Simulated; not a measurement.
# One crystal, many levels of theory: WSe2 (layered bulk) (P6_3/mmc), part 2 of 2

Aim: the gap of WSe2 (layered bulk) (P6_3/mmc) at several levels of theory on one structure, with the time that each takes.

Density functionals, hybrids and G0W0, plane waves, PAW. Known limits of the many-body steps: finite bands, screening cutoff and k mesh; no spin-orbit coupling in G0W0.

So far. Step 3 (PBEsol+SOC on the 12×12×2 mesh): Over mesh and listed points the gap is 0.640 eV, from k = Γ to k = (0.167, 0.167, 0.000). The least direct gap found is 1.356 eV, at k = (0.333, 0.333, 0.000). The pressure in this cell is 4 GPa; the cell is kept. PBEsol+SOC against PBEsol: 0.640 − 0.706 = −0.066 eV, with the same mesh, set of files (read in its fully relativistic form for the spin-orbit run) and cutoff, and both edges at the same k points.

## (5) G0W0@PBEsol, 9×9×2 mesh, 468 empty bands, screening to 150 eV, PAW set soft_1 files

G0W0 replaces the xc potential by a self-energy built once from the orbitals of the start. Levels are corrected in the window of bands that the input names, at points of the mesh.

This step: G0W0 on PBEsol, plane waves, PAW; PAW set soft_1.

input.yaml

```yaml
crystal:
  lattice:
    - [3.2306754271, 0.0, 0.0]
    - [-1.6153377135, 2.7978469912, 0.0]
    - [0.0, 0.0, 12.4136638]
  atoms:
    - { symbol: W, position: [0.3333333333, 0.6666666667, 0.25] }
    - { symbol: Se, position: [0.6666666667, 0.3333333333, 0.3854146476] }
    - { symbol: Se, position: [0.6666666667, 0.3333333333, 0.1145853524] }
    - { symbol: W, position: [0.6666666667, 0.3333333333, 0.75] }
    - { symbol: Se, position: [0.3333333333, 0.6666666667, 0.8854146476] }
    - { symbol: Se, position: [0.3333333333, 0.6666666667, 0.6145853524] }
kpoints:
  mp_grid: { grid: [9, 9, 2] }
hamiltonian:
  xc: pbesol
  pseudopotentials: { kind: paw, paw: { folder: soft_1 }, xc_functional: pbe }
scf:
  occupations: { method: fixed }
gw:
  n_empty_bands: 468
  ecut_chi: 150.0
  qp_bands: [v2, c2]
  qp_kpoints: band_edges
  screening: { model: contour_deformation }
```

On the command line:

```
$ dft run input.yaml --threads 3 --pin off --max-ram 92160MiB --backend cuda --events-out ev --progress --plain --runs-dir out --devices 1 --max-vram 13GiB
```

Numbers of over 12 decimals in the logs are rounded to 6 here.

The log of the run:

```text
GPUs: using 1 of 1 available (devices: 1).
[...]
GPU FFT provider: cuFFT
GPU libraries: cuBLAS 13.8.2, cuFFT 12.4.0, cuSOLVER 12.3.4
Crystal: 6 atoms, lattice volume = 112.206 Å³
Basis set: ecut = 420 eV, 2249 PW (Γ)
Bands: 56, of which v1, the nominal top of the filled ones, is band 46 counted from 1 (45 counted from 0)
Symmetry: 24 space group operations
[...]
k-points: 24 of 162
[...]
1    48     16.6339   -13.9564    -4.1765   -18.3328  0.7608    16.8345    16.8338  root
[...]
23    45     13.4789   -18.1269     0.3182   -17.6661  0.7616    13.3362    13.3364  root
    23    46     13.4789   -18.1269     0.3182   -17.6661  0.7616    13.3362    13.3364  root
    23    47     15.4106   -15.7101    -4.0110   -19.9858  0.7545    15.6763    15.6754  root
    23    48     15.4106   -15.7101    -4.0110   -19.9858  0.7545    15.6763    15.6754  root
[key lines of the parts left out:]
SCF converged after 9 iterations
Free energy (F): -42215.488708 eV
Fermi energy:    13.983557 eV
```

Run time: 2.2 min. Hardware: 1 × NVIDIA H100 80GB HBM3 (shared by 6 runs) with 3 threads of AMD EPYC 7R13 (Zen 3), shared host; peak memory 2.5 GiB; 3.9 min of CPU time.

This step gave:

```
bands summed                                    : 514
RPA ε∞ on this mesh (eigenvalues)               : 9.734, 15.43, 15.43
plane waves in the screening matrix             : 463
G0W0 gap over the corrected points              : 1.134 eV
k of the valence top                            : 0, 0, 0
k of the conduction bottom                      : 0.1111, 0.2222, 0
starting gap on the mesh                        : 0.8254 eV
Z at the valence top                            : 0.7625
Z at the conduction bottom                      : 0.7711
least direct G0W0 gap over the corrected points : 1.994 eV
```

Over 16 of 24 irreducible mesh points the G0W0 gap is 1.134 eV, from k = Γ to k = (0.111, 0.222, 0.000). The PBEsol gap of this run on the mesh is 0.825 eV. The two states that bound the G0W0 gap lie that far apart at the start, so the correction of the gap is 1.134 − 0.825 = +0.309 eV.

## (6) Gap and time by level

Each gap is the least one over the points named; times are wall times on shared hosts, not benchmarks. A G0W0 time includes the run's own self-consistent start. Runs with listed points see these and the mesh alone, so an edge that moves elsewhere is missed. Rows marked * are further runs, not shown as steps, whose inputs differ from the G0W0 step on the same start in the columns given; solver thresholds can differ too.

```csv
level,mesh,"files, cutoff","bands summed, screening",points,gap (eV),valence top,conduction bottom,least direct gap (eV),time
PBEsol,12×12×2,"soft_1 PAW, 420 eV",-,mesh and path,0.706,Γ,"(0.167, 0.167, 0.000)",1.653,11 s
PBEsol+SOC,12×12×2,"soft_1 PAW, 420 eV",-,mesh and listed points,0.640,Γ,"(0.167, 0.167, 0.000)",1.356,17 s
HSE06,6×6×2,"soft_1 PAW, 420 eV",-,mesh and listed points,1.172,Γ,"(0.167, 0.167, 0.000)",2.167,34 s
G0W0@PBEsol*,9×9×2,"soft_1 PAW, 420 eV","164, 60 eV",16 of 24 irreducible mesh points,1.035,Γ,"(0.111, 0.222, 0.000)",1.876,53 s
G0W0@PBEsol,9×9×2,"soft_1 PAW, 420 eV","514, 150 eV",16 of 24 irreducible mesh points,1.134,Γ,"(0.111, 0.222, 0.000)",1.994,2.2 min
```

Computed less measured, in eV, for the reports listed at the start; nothing is added to the computed values:

```
                                             row  computed (eV)  1.65 eV (2017)  1.3 eV (2019)  1.614 eV (2024)
                                     PBEsol, gap          0.706          −0.944         −0.594           −0.908
                                 PBEsol+SOC, gap          0.640          −1.010         −0.660           −0.974
                                      HSE06, gap          1.172          −0.478         −0.128           −0.442
             G0W0@PBEsol (514 bands, 9×9×2), gap          1.134          −0.516         −0.166           −0.480
G0W0@PBEsol (514 bands, 9×9×2), least direct gap          1.994          +0.344         +0.694           +0.380
```

## (7) Results

- PBEsol, over mesh and path: 0.706 eV
- PBEsol+SOC, over mesh and listed points: 0.640 eV
- HSE06, over mesh and listed points: 1.172 eV
- G0W0@PBEsol (514 bands, 9×9×2), over 16 of 24 irreducible mesh points: 1.134 eV
- known limits: finite bands, screening cutoff and k mesh; no spin-orbit coupling in G0W0

**Reading.** The rows run from 0.640 eV (PBEsol+SOC) to 1.172 eV (HSE06). They differ in mesh, bands and screening cutoff of G0W0 and the points over which the gap was sought as well as in level, so only pairs that share these are like for like. PBEsol+SOC against PBEsol: 0.640 − 0.706 = −0.066 eV, with the same mesh, set of files (read in its fully relativistic form for the spin-orbit run) and cutoff, and both edges at the same k points. The spin-orbit run sees mesh and listed points alone, so its gap is an upper bound: the coupling can move an edge off these points, and the change over the zone, its sign included where it is small, is not known. G0W0@PBEsol (514 bands, 9×9×2) moves the gap of its own start on the mesh by 1.134 − 0.825 = +0.309 eV, between the same two levels. Over mesh and path, PBEsol puts the conduction bottom at k = (0.167, 0.167, 0.000), where no G0W0 correction was computed. The G0W0 gap over the whole zone is therefore not known from this run; at its settings it can only be equal to or under the 1.134 eV found, and no correction is carried over from another point. For the start itself the gap is 0.706 eV over mesh and path and 0.825 eV on the mesh of the G0W0 run, in runs that differ in mesh (12×12×2 and 9×9×2). What spin-orbit coupling does to the G0W0 levels was not computed, so no sum with the G0W0 gap is formed. Against experiment, G0W0@PBEsol (514 bands, 9×9×2) at 1.134 eV lies −0.516 eV from 1.65 eV (2017), −0.166 eV from 1.3 eV (2019) and −0.480 eV from 1.614 eV (2024). The reports themselves run from 1.3 eV to 1.65 eV. The differences hold parts that these runs do not separate: finite bands, cutoffs and mesh, points of the zone that were not corrected, the start of G0W0, spin-orbit coupling missing from it, static nuclei, no electron-hole attraction, a cell that is not a measured one, and what each experiment reads as the gap. How much each gives is not known from the steps shown. For G0W0@PBEsol: from 164 bands and 60 eV to 514 bands and 150 eV the gap moves by 1.134 − 1.035 = +0.099 eV; bands and screening cutoff rise together, so their parts are not told apart. Two runs can't test a law of convergence, so the limit is not known. The G0W0 runs are scalar-relativistic. No pair of G0W0 runs that differ in the mesh alone is shown (9×9×2 is a supercell whose nearest images lie 25 Å apart), so the error from the mesh is not known here. G0W0 is shown with one set of atomic data (soft_1 PAW), so the error from the files is not known here.

[Paths, hosts, dates, memory and timing lines, banners, echoed tables and standing remarks are left out of the program output.]

[Logs are printed without paths, hosts, clocks, repeated set-up lines and the standing remarks that a program may print on its own settings, such as how far it seeks lower states.]

[Runs of the session that timed out or met a known fault of the program may be left out.]

[Cells called generated may have been cut or substituted from an entry of the Crystallography Open Database or the Materials Project.]

[Hosts, paths, dates, database ids (printed as entryN), source tags and the programs' standing remarks are cut or masked in the printed files.]

[Where an RPA ε∞ is given, it is that of the G0W0 mesh and is not shown converged in it. Names of k-points follow the symmetry that the program found, which can be lower than the space group named. Band edges on a path are those of the sampled points; other points can move an edge, and change direct to indirect where valleys lie close.]

[Hybrid gaps are those of their k-mesh and are not shown converged in it.]
